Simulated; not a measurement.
# A HfS2/SnS2 heterostructure: alignment and tunnelling

Wanted: offsets, T(E) and decay with thickness for HfS2/SnS2. The lead is HfS2 1T layers and the layer set into it SnS2 1T layers, on a common net of side 3.655 Å (+0.7 % and -0.7 % against typed lattice constants near PBE's). Layer spacings come from each crystal relaxed along the normal on that net, and the joins take the mean spacing. The first steps treat the bulk crystals alone.

Program: an electronic-structure code. Level of theory: PBE+D3(BJ) DFT, plane waves, PAW files, in the first sound run; inputs show where later runs differ. Results are calculated unless marked as measured.

**1. Set-up**

The structure is trigonal, space group P-3m1 (No. 164). Conventional cell: a = 3.655 Å, b = 3.655 Å, c = 5.850 Å, α = 90.00°, β = 90.00°, γ = 120.00°. Nearest to S lie 3 Hf at 2.56 Å. Nearest to Hf lie 6 S at 2.56 Å. Farther neighbours and most contacts between anions are not listed.

**2. Relaxing along the normal, strain 0.0069, crystal HfS2 1T layers**

The crystal is held to the common net and relaxed along the normal.

The input, input.yaml:

```yaml
crystal:
  lattice:
    - [3.655, 0.0, 0.0]
    - [-1.8275, 3.1653228508, 0.0]
    - [0.0, 0.0, 5.85]
  atoms:
    - { symbol: S, position: [0.3333333333, 0.6666666667, 0.0] }
    - { symbol: Hf, position: [0.0, 0.0, 0.2478632479] }
    - { symbol: S, position: [0.6666666667, 0.3333333333, 0.4957264957] }
kpoints:
  mp_grid: { grid: [8, 8, 4] }
scf:
  occupations: { method: fixed }
  max_iter: 120
hamiltonian:
  xc: pbe
  dispersion: d3bj
output: {}
relax:
  f_tol: 0.01
  max_steps: 40
  cell: { fix: [a, b, angles] }
```

Launch:

```sh
dft run input.yaml --threads 4 --pin off --max-ram 8192MiB --backend cpu --events-out ev --progress --plain --runs-dir out
```

Numbers of over 12 decimals in the logs are rounded to 6 here.

The program printed:

```text
Engine: dft, aarch64-unknown-linux-gnu
Pseudopotentials: kind: paw
Pseudopotential: S, paw, valence charge 6, recommended cutoff 420 eV (normal), S.paw
Pseudopotential: Hf, paw, valence charge 26, recommended cutoff 420 eV (normal), Hf.paw
Functional definition: PBE
  parameter kappa = 0.804
  parameter beta = 0.066725
  exchange = pbe_x(kappa = kappa, mu = beta*pi^2/3)
  correlation = pbe_c(beta = beta)
Crystal: 3 atoms, lattice volume = 67.680 Å³
Basis set: ecut = 420 eV, 1315 PW (Γ), exchange–correlation on 50×50×80 points (8 copies of the dense FFT grid, shifted against one another)
Bands: 23, of which v1, the nominal top of the filled ones, is band 19 counted from 1 (18 counted from 0)
Symmetry: 12 space group operations
Space group: P-3m1 (ITA 164), of the structure as read, at distance tolerance 4.1e-5 Å
k-points: 35 of 256
Non-local potential: S, projectors of the file, l = 0: 2, l = 1: 2, l = 2: 2
Non-local potential: Hf, projectors of the file, l = 0: 3, l = 1: 2, l = 2: 2, l = 3: 3
PAW form: soft (Blöchl's): semilocal exchange-correlation on the pseudo side does not see the compensation charge
PAW one-centre angular grid: S, 110 points (default); XC on 64 Gauss nodes
PAW one-centre angular grid: Hf, 590 points (default); XC on 64 Gauss nodes
Initial density: superposition of atomic densities (neutral atoms: chi_scale 0, normalization atom), corrected by the library's trained network
Initial wavefunctions: pseudopotential atomic-orbital guess
Functional: x = pbe(κ = 0.804, μ = 0.219515), c = pbe(β = 0.066725)
SCF iter   1: F=—  HF=-17531.145457 eV  |F-HF|=—  |Δ(HF+E_count)|=         —  Δρ=1.43e-3  dr2=7.51e-4  ethr=1.77e-3  ⟨swp⟩=4.9  Hψ=3019  notcnv=0  defer=70
preconditioner: auto → Resta (q_TF=auto, 2.478 Å⁻¹)  ε∞=5.5  [insulator: Δε(μ)=0.988 eV  Ē_g=11.700 eV  n_scr=22 (ndim 8)  ℏωp=24.7 eV  f_vac=0.063  ε∞_Penn≈5.5]
SCF iter   2: F=—  HF=-17531.145135 eV  |F-HF|=—  |Δ(HF+E_count)|=   3.21e-4  Δρ=8.35e-4  dr2=2.49e-4  ethr=1.98e-6  ⟨swp⟩=2.6  Hψ=1872  notcnv=0  defer=70
SCF iter   3: F=—  HF=-17531.145442 eV  |F-HF|=—  |Δ(HF+E_count)|=   3.07e-4  Δρ=1.35e-4  dr2=2.51e-5  ethr=6.56e-7  ⟨swp⟩=2.0  Hψ=1374  notcnv=0  defer=70
SCF iter   4: F=—  HF=-17531.145503 eV  |F-HF|=—  |Δ(HF+E_count)|=   6.03e-5  Δρ=8.84e-5  dr2=1.18e-5  ethr=6.61e-8  ⟨swp⟩=2.4  Hψ=1432  notcnv=0
SCF iter   5: F=—  HF=-17531.145509 eV  |F-HF|=—  |Δ(HF+E_count)|=   6.04e-6  Δρ=7.09e-5  dr2=6.01e-6  ethr=3.09e-8  ⟨swp⟩=2.0  Hψ=1317  notcnv=0
SCF iter   6: F=—  HF=-17531.145509 eV  |F-HF|=—  |Δ(HF+E_count)|=   8.55e-9  Δρ=2.12e-5  dr2=3.74e-7  ethr=1.58e-8  ⟨swp⟩=2.7  Hψ=1306  notcnv=0  defer=1
SCF iter   7: F=-17531.145509 eV  HF=-17531.145509 eV  |F-HF|=1.31e-8  |Δ(HF+E_count)|=   4.28e-7  Δρ=7.16e-6  dr2=6.19e-8  ethr=2.63e-10  ⟨swp⟩=4.9  Hψ=2940  notcnv=0
SCF 1 converged in 7 iterations: F = -17531.145509 eV  dr2 = 6.19e-8
  greatest PAW one-centre occupation: 0.999 electrons in one spin orbital (limit 2), on the Hf atom at site 1 (counted from 0), in its partial waves of l = 0
relax step   1: F+E_penalty+E_count = -17531.14550909 eV  Δ(F+E_penalty+E_count) = +0.000e0 eV  max|allowed force component| = 1.533e-1 eV/Å  Δτ_max = 0.0000 Å  P = -2.408 GPa  Ω = 67.680 Å³  fix = [a, b, alpha, beta, gamma]  reactions: a -2.805, b -2.805 GPa  (7 SCF iters, dr2 threshold 1.00e-7 eV, accepted)
Crystal: 3 atoms, lattice volume = 66.703 Å³
Basis set: ecut = 420 eV, 1291 PW (Γ), exchange–correlation on 50×50×80 points (8 copies of the dense FFT grid, shifted against one another)
Initial density: handed on by an earlier stage of this run
Initial wavefunctions: those handed on with the density
iter 1 solved again at ethr=7.56e-6 eV; its pass at ethr=3.10e-3 eV (dr2=2.87e-3 eV) is discarded
SCF iter   1: F=—  HF=-17531.148338 eV  |F-HF|=—  |Δ(HF+E_count)|=         —  Δρ=1.31e-3  dr2=2.97e-3  ethr=7.56e-6  ⟨swp⟩=2.1  Hψ=3793  notcnv=0  defer=35
automatic band count: iteration 1 solves 22 bands in place of 23: the levels show a gap, and the empty bands left out lie too high to hold charge; the band table lists the bands solved (type scf.n_extra_bands for more)
preconditioner: auto → Resta (q_TF=auto, 2.484 Å⁻¹)  ε∞=6.0  [insulator: Δε(μ)=0.985 eV  Ē_g=11.117 eV  n_scr=22 (ndim 8)  ℏωp=24.9 eV  f_vac=0.058  ε∞_Penn≈6.0]
SCF iter   2: F=—  HF=-17531.147843 eV  |F-HF|=—  |Δ(HF+E_count)|=   4.95e-4  Δρ=6.83e-4  dr2=5.77e-4  ethr=7.56e-6  ⟨swp⟩=2.1  Hψ=1040  notcnv=0  defer=34
SCF iter   3: F=—  HF=-17531.147755 eV  |F-HF|=—  |Δ(HF+E_count)|=   8.79e-5  Δρ=2.30e-4  dr2=6.55e-5  ethr=1.52e-6  ⟨swp⟩=2.0  Hψ=1265  notcnv=0  defer=9
SCF iter   4: F=—  HF=-17531.147820 eV  |F-HF|=—  |Δ(HF+E_count)|=   6.51e-5  Δρ=1.25e-4  dr2=1.10e-5  ethr=1.72e-7  ⟨swp⟩=2.0  Hψ=1434  notcnv=0
SCF iter   5: F=—  HF=-17531.147820 eV  |F-HF|=—  |Δ(HF+E_count)|=   4.22e-8  Δρ=4.55e-5  dr2=1.44e-6  ethr=2.91e-8  ⟨swp⟩=2.0  Hψ=1286  notcnv=0
SCF iter   6: F=-17531.147822 eV  HF=-17531.147822 eV  |F-HF|=1.74e-7  |Δ(HF+E_count)|=   2.11e-6  Δρ=1.10e-5  dr2=1.04e-7  ethr=7.89e-10  ⟨swp⟩=5.0  Hψ=3138  notcnv=0
SCF 2 converged in 6 iterations: F = -17531.147822 eV  dr2 = 1.04e-7
relax step   2: F+E_penalty+E_count = -17531.14782219 eV  Δ(F+E_penalty+E_count) = -2.313e-3 eV  max|allowed force component| = 1.756e-1 eV/Å  Δτ_max = 0.0086 Å  P = -0.703 GPa  Ω = 66.703 Å³  energy of the carried Pulay correction = +1.363e-4 eV  fix = [a, b, alpha, beta, gamma]  reactions: a -1.478, b -1.478 GPa  (6 SCF iters, dr2 threshold 3.00e-7 eV, accepted)
Crystal: 3 atoms, lattice volume = 66.294 Å³
iter 1 solved again at ethr=1.61e-6 eV; its pass at ethr=3.10e-3 eV (dr2=6.12e-4 eV) is discarded
SCF iter   1: F=—  HF=-17531.150600 eV  |F-HF|=—  |Δ(HF+E_count)|=         —  Δρ=8.32e-4  dr2=5.74e-4  ethr=1.61e-6  ⟨swp⟩=2.1  Hψ=3754  notcnv=0  defer=34
automatic band count: iteration 1 solves 22 bands in place of 23: the levels show a gap, and the empty bands left out lie too high to hold charge; the band table lists the bands solved (type scf.n_extra_bands for more)
preconditioner: auto → Resta (q_TF=auto, 2.487 Å⁻¹)  ε∞=6.1  [insulator: Δε(μ)=0.913 eV  Ē_g=11.114 eV  n_scr=22 (ndim 8)  ℏωp=25.0 eV  f_vac=0.048  ε∞_Penn≈6.1]
SCF iter   2: F=—  HF=-17531.150501 eV  |F-HF|=—  |Δ(HF+E_count)|=   9.90e-5  Δρ=4.69e-4  dr2=1.71e-4  ethr=1.51e-6  ⟨swp⟩=1.9  Hψ=814  notcnv=0  defer=18
SCF iter   3: F=—  HF=-17531.150565 eV  |F-HF|=—  |Δ(HF+E_count)|=   6.41e-5  Δρ=9.69e-5  dr2=1.25e-5  ethr=4.51e-7  ⟨swp⟩=2.1  Hψ=1128  notcnv=0  defer=8
SCF iter   4: F=—  HF=-17531.150567 eV  |F-HF|=—  |Δ(HF+E_count)|=   1.88e-6  Δρ=6.12e-5  dr2=2.93e-6  ethr=3.28e-8  ⟨swp⟩=2.0  Hψ=1435  notcnv=0  defer=8
SCF iter   5: F=—  HF=-17531.150565 eV  |F-HF|=—  |Δ(HF+E_count)|=   1.60e-6  Δρ=2.82e-5  dr2=7.20e-7  ethr=7.70e-9  ⟨swp⟩=2.0  Hψ=1390  notcnv=0  defer=8
SCF iter   6: F=-17531.150566 eV  HF=-17531.150566 eV  |F-HF|=4.45e-8  |Δ(HF+E_count)|=   6.84e-7  Δρ=7.42e-6  dr2=5.22e-8  ethr=7.89e-10  ⟨swp⟩=4.7  Hψ=2943  notcnv=0
SCF 3 converged in 6 iterations: F = -17531.150566 eV  dr2 = 5.22e-8
relax step   3: F+E_penalty+E_count = -17531.15056579 eV  Δ(F+E_penalty+E_count) = -2.744e-3 eV  max|allowed force component| = 1.509e-4 eV/Å  Δτ_max = 0.0221 Å  P = -1.402 GPa  Ω = 66.294 Å³  energy of the carried Pulay correction = +1.939e-4 eV  fix = [a, b, alpha, beta, gamma]  reactions: a -2.128, b -2.128 GPa  (6 SCF iters, dr2 threshold 3.00e-7 eV, accepted)
Initial wavefunctions: pseudopotential atomic-orbital guess (no wavefunctions were taken with the density)
iter 1 solved again at ethr=2.91e-7 eV; its pass at ethr=3.10e-3 eV (dr2=1.10e-4 eV) is discarded
SCF iter   1: F=—  HF=-17531.150282 eV  |F-HF|=—  |Δ(HF+E_count)|=         —  Δρ=2.04e-5  dr2=6.41e-8  ethr=2.91e-7  ⟨swp⟩=3.0  Hψ=5200  notcnv=0  defer=69
eigensolver tolerance schedule: the retry pair's looser diagonalisation over-reported the residual by 1723.70 of it (diagonalisation noise at 0.19 of the residual, at the tolerance the schedule requests for it); recorded, not acted on — ethr = c·dr2/N_el stays at c = 1.0e-1
preconditioner: auto → Resta (q_TF=auto, 2.487 Å⁻¹)  ε∞=5.5  [insulator: Δε(μ)=0.919 eV  Ē_g=11.717 eV  n_scr=22 (ndim 8)  ℏωp=25.0 eV  f_vac=0.049  ε∞_Penn≈5.5]
SCF iter   2: F=—  HF=-17531.150376 eV  |F-HF|=—  |Δ(HF+E_count)|=   9.42e-5  Δρ=1.44e-5  dr2=7.91e-8  ethr=1.69e-10  ⟨swp⟩=3.1  Hψ=1907  notcnv=0  defer=13
SCF iter   3: F=—  HF=-17531.150376 eV  |F-HF|=—  |Δ(HF+E_count)|=   8.41e-9  Δρ=7.95e-6  dr2=2.26e-8  ethr=1.69e-10  ⟨swp⟩=2.0  Hψ=1369  notcnv=0  defer=13
SCF iter   4: F=—  HF=-17531.150376 eV  |F-HF|=—  |Δ(HF+E_count)|=   3.01e-8  Δρ=1.89e-6  dr2=2.75e-9  ethr=5.96e-11  ⟨swp⟩=2.7  Hψ=1422  notcnv=0  defer=13
SCF iter   5: F=—  HF=-17531.150376 eV  |F-HF|=—  |Δ(HF+E_count)|=   4.24e-9  Δρ=6.19e-7  dr2=5.68e-10  ethr=7.25e-12  ⟨swp⟩=2.0  Hψ=1126  notcnv=0  defer=13
SCF iter   6: F=—  HF=-17531.150376 eV  |F-HF|=—  |Δ(HF+E_count)|=  9.86e-10  Δρ=1.40e-7  dr2=2.07e-11  ethr=1.00e-12  ⟨swp⟩=4.8  Hψ=4335  notcnv=0
SCF iter   7: F=-17531.150376 eV  HF=-17531.150376 eV  |F-HF|=3.64e-12  |Δ(HF+E_count)|=  3.64e-11  Δρ=5.23e-8  dr2=1.38e-12  ethr=1.00e-12  ⟨swp⟩=5.8  Hψ=3508  notcnv=0
SCF 4 converged in 7 iterations: F = -17531.150376 eV  dr2 = 1.38e-12
relax step   4: F+E_penalty+E_count = -17531.15037643 eV  Δ(F+E_penalty+E_count) = +1.894e-4 eV  max|allowed force component| = 2.635e-4 eV/Å  Δτ_max = 0.0000 Å  P = -1.402 GPa  Ω = 66.294 Å³  fix = [a, b, alpha, beta, gamma]  reactions: a -2.128, b -2.128 GPa  stress off target by 4.81e-2 GPa on what of the cell is left free  SCF on the basis re-selected at this cell (its energy is not comparable with the rows above)  (7 SCF iters)
basis re-selected at this cell: Δ(F+E_penalty+E_count) = +1.894e-4 eV, ΔP = -0.000 GPa vs the last step (what re-selecting the basis moved, of the pressure what is left beyond the Pulay correction that the steps carried, after the strain that the cell walked since its last selection, with what the two solves' SCF thresholds leave and, on support functions, any second-order correction that the steps lacked; it is no m [...]
SCF converged after 7 iterations
Free energy (F): -17531.150376 eV
Harris-Foulkes:  -17531.150376 eV  (|F-HF|=3.64e-12)
Internal energy: -17531.150376 eV  (E = F + TS)
E sigma→0 (E₀):  -17531.150376 eV
Fermi energy:    9.425339 eV
--- Per-component energies (eV) ---
  E_band       = -202.852975
  E_kinetic    = 634.000764
  E_local      = -8015.403782  (includes V_loc(G=0)·N_el)
  E_nonlocal   = -1186.933159
  E_hartree    = 3695.352915
  E_xc         = -494.003571
  E_vxc        = -440.677593  (∫ρ·V_xc dr)
  E_paw        = -8127.275838  (= ΣΔE_a)
  E_vpaw       = 1415.454933  (= ΣTr[D̂ρ^β])
  E_aug_tail   = 0.000002  (compensation charges beyond the density's cutoff)
  E_ewald      = -4035.887263
  E_disp       = -1.000444  (pairwise vdW)
  E_smearing   = -0.000000  (= −TS)
  E_closure    = -0.000000  (closes the sum)
  Σ components = -17531.150376   (vs F -17531.150376, Δ=0.00e0)
--- Forces (eV/Å), atoms counted from 1 ---
  atom   1  S     -0.00000000     0.00000000    -0.00026353
  atom   2  Hf    -0.00000000    -0.00000000     0.00000000
  atom   3  S      0.00000000    -0.00000000     0.00026353
  max |Σ_I F_I| component: 1.05e-30 eV/Å
--- Stress (GPa, compression-positive) ---
       -2.127600       0.000000      -0.000000
        0.000000      -2.127600       0.000000
       -0.000000       0.000000       0.048060
  P = ⅓ Tr σ = -1.4024 GPa (-14.024 kbar)
--- Relaxed structure (3 steps of the walk, 3 accepted, 1 SCFs on fresh bases) ---
  F+E_penalty+E_count = -17531.15037643 eV   max|allowed force component| = 2.635e-4 eV/Å   (the final SCF, on the basis selected at the relaxed cell)
  cell:  # Å, volume = 66.2942 Å³
    - [3.655000, 0, 0]
    - [-1.827500, 3.165323, 0]
    - [0, 0, 5.730203]
  atoms:
    - { symbol: S, position: [0.333333, 0.666667, -0.0023033] }
    - { symbol: Hf, position: [0, 0, 0.247863] }
    - { symbol: S, position: [0.666667, 0.333333, 0.498030] }
```

It took 2.9 s on 4 threads of Arm Neoverse V2, shared host; peak memory 0.39 GiB; 10 s of CPU time.

The steps of the relaxation:

| step | energy less that of the first step (eV) | largest force component (eV/Å) | pressure (GPa) | volume (Å³) |
| --- | --- | --- | --- | --- |
| 1 | 0.0000 | 0.1533 | -2.41 | 67.68 |
| 2 | -0.0023 | 0.1756 | -0.70 | 66.70 |
| 3 | -0.0051 | 0.0002 | -1.40 | 66.29 |
| 4* | -0.0049 | 0.0003 | -1.40 | 66.29 |

Relaxation steps marked * repeat the geometry before them on a plane-wave basis chosen anew for their cell, so energy and pressure can jump there.

The run keeps the 12 symmetry operations that it works with, so distortions that break them were not tested.

| conventional cell, symmetrised | before | after | change |
| --- | --- | --- | --- |
| a (Å) | 3.655 | 3.655 | -0.0 % |
| b (Å) | 3.655 | 3.655 | -0.0 % |
| c (Å) | 5.850 | 5.730 | -2.0 % |
| volume (Å³/atom) | 22.56 | 22.10 | -2.0 % |

The atoms that moved most (Å, as changes of fractional coordinates times the final cell):

| atom | dx | dy | dz | length |
| --- | --- | --- | --- | --- |
| S3 | 0.000 | 0.000 | 0.013 | 0.013 |
| S1 | 0.000 | 0.000 | -0.013 | 0.013 |

Final coordinates:

```xyz
3
Lattice="3.6550 0.0000 0.0000 -1.8275 3.1653 0.0000 0.0000 0.0000 5.7302" Properties=species:S:1:pos:R:3 pbc="T T T"
S     0.0000    2.1102   -0.0132
Hf    0.0000    0.0000    1.4203
S     1.8275    1.0551    2.8538
```

This step gave:

| Item | Value |
| --- | --- |
| free energy | -17531.1504 eV |
| Fermi energy | 9.425 eV |
| pressure | -1.402 GPa |

The relaxation ends with a largest force component of 2.6e-4 eV/Å.

**3. The bulk crystal and its band edges, strain 0.0069, crystal HfS2 1T layers**

This step: PBE DFT, plane waves, PAW files.

The band edges of this cell are searched, off the mesh as well.

The input, input.yaml:

```yaml
crystal:
  lattice:
    - [3.655, 0.0, 0.0]
    - [-1.8275, 3.1653228508, 0.0]
    - [0.0, 0.0, 5.7302025674]
  atoms:
    - { symbol: S, position: [0.3333333333, 0.6666666667, -0.0023032989] }
    - { symbol: Hf, position: [0.0, 0.0, 0.2478632479] }
    - { symbol: S, position: [0.6666666667, 0.3333333333, 0.4980297947] }
kpoints:
  mp_grid: { grid: [8, 8, 4] }
  band_path: { path: [VBM, CBM], npoints: 24 }
scf:
  occupations: { method: fixed }
  max_iter: 120
hamiltonian:
  xc: pbe
output:
  eigenvalues: true
checkpoint:
  write: HfS2.run
  compress: false
  write_wavefunctions: false
```

The program printed:

```text
[...]
Crystal: 3 atoms, lattice volume = 66.294 Å³
Basis set: ecut = 420 eV, 1291 PW (Γ)
Bands: 23, of which v1, the nominal top of the filled ones, is band 19 counted from 1 (18 counted from 0)
Symmetry: 12 space group operations
[...]
k-points: 35 of 256
[...]
SCF iter   1: F=—  HF=-17530.150098 eV  |F-HF|=—  |Δ(HF+E_count)|=         —  Δρ=1.49e-3  dr2=8.58e-4  ethr=1.77e-3  ⟨swp⟩=4.9  Hψ=3034  notcnv=0  defer=68
[...]
SCF iter   7: F=-17530.149995 eV  HF=-17530.149995 eV  |F-HF|=2.37e-8  |Δ(HF+E_count)|=   3.54e-7  Δρ=5.34e-6  dr2=3.18e-8  ethr=2.63e-10  ⟨swp⟩=5.1  Hψ=2739  notcnv=0
SCF 1 converged in 7 iterations: F = -17530.149995 eV  dr2 = 3.18e-8
[...]
NSCF: frozen V_eff on 34 k-points
[...]
SCF converged after 7 iterations
Free energy (F): -17530.149995 eV
[...]
Internal energy: -17530.149995 eV  (E = F + TS)
E sigma→0 (E₀):  -17530.149995 eV
Fermi energy:    9.425415 eV
[...]
--- Band table (eV; the first three rows and the last of 35) ---
  k-point 0: bands = [... 15 lower, 6.3892, 9.1248, 9.1248, 9.4254, 11.1775, 11.1775, 11.8578, 14.5327]
  k-point 1: bands = [... 15 lower, 6.4164, 8.4785, 9.0342, 9.0342, 11.1482, 11.1482, 12.0044, 14.7913]
  k-point 2: bands = [... 15 lower, 6.4449, 7.3801, 8.9460, 8.9460, 11.1183, 11.1183, 12.0548, 15.0838]
  k-point 34: bands = [... 15 lower, 6.0959, 6.8547, 7.4328, 7.7331, 11.6319, 12.6099, 12.8058, 14.9364]
```

Elapsed: 2.3 s, on 4 threads; peak memory 0.36 GiB.

Reading the cycles: dr2 is the Hartree energy of the density residual (eV), the measure of convergence; HF is the Harris–Foulkes estimate of the energy, which meets the free energy F at convergence.

This step gave:

- free energy: -17530.1500 eV
- gap on the k-mesh: 0.9186 eV
- gap on path: 0.9186 eV, by band count; negative where bands overlap
- edge places on path: 0, 1.134 1/A along the path

The electronic bands at the labelled points (eV, zero at the Fermi level (highest filled level under fixed occupations); v1 is the highest filled band, c1 the lowest empty one):

| point | v4 | v3 | v2 | v1 | c1 | c2 | c3 | c4 |
| --- | --- | --- | --- | --- | --- | --- | --- | --- |
| VBM | -3.04 | -0.30 | -0.30 | 0.00 | 1.75 | 1.75 | 2.43 | 5.11 |
| halfway | -2.69 | -2.56 | -1.41 | -1.05 | 1.37 | 2.99 | 3.25 | 5.17 |
| CBM | -2.87 | -2.48 | -1.28 | -0.97 | 0.92 | 3.73 | 3.79 | 5.49 |

The electronic bands as a text plot (rows in eV, shown from -5.2 to 4.7 only; labels by their first letter):

```
    4.5 |             ++
    4.1 |
    3.7 |                                  ++++++++++++++++++++++
    3.2 |                      +++++++++++++++++
    2.8 |           ++++++++++++++++++
    2.4 |+++++++++++  +++++++++
    2.0 |   ++++++++++
    1.6 |+++++++++++++++++++++++++++
    1.2 |                           +++++++++++++++++++++
    0.8 |                                                ++++++++
    0.4 |
    0.0 |*************
   -0.5 |***********  *********
   -0.9 |        ************  *******                     ******
   -1.3 |             **     ****************   *****************
   -1.7 |               *****            ***********
   -2.1 |                    *****              *******
   -2.5 |                         **************       **********
   -2.9 |***************************            *****************
   -3.3 |           ****************
   -3.7 |                           *****************************
   -4.1 |                    *******************
   -4.6 |           *********                   ****
   -5.0 |***********                                *************
         V                                                      C
```

The searched edges give 0.919 eV, as on the mesh.

(Part 1 of 4 ends here.)

[Logs are printed without paths, hosts, clocks, repeated set-up lines and the standing remarks that a program may print on its own settings, such as how far it seeks lower states.]

[Hosts, paths, dates, database ids (printed as entryN), source tags and the programs' standing remarks are cut or masked in the printed files.]
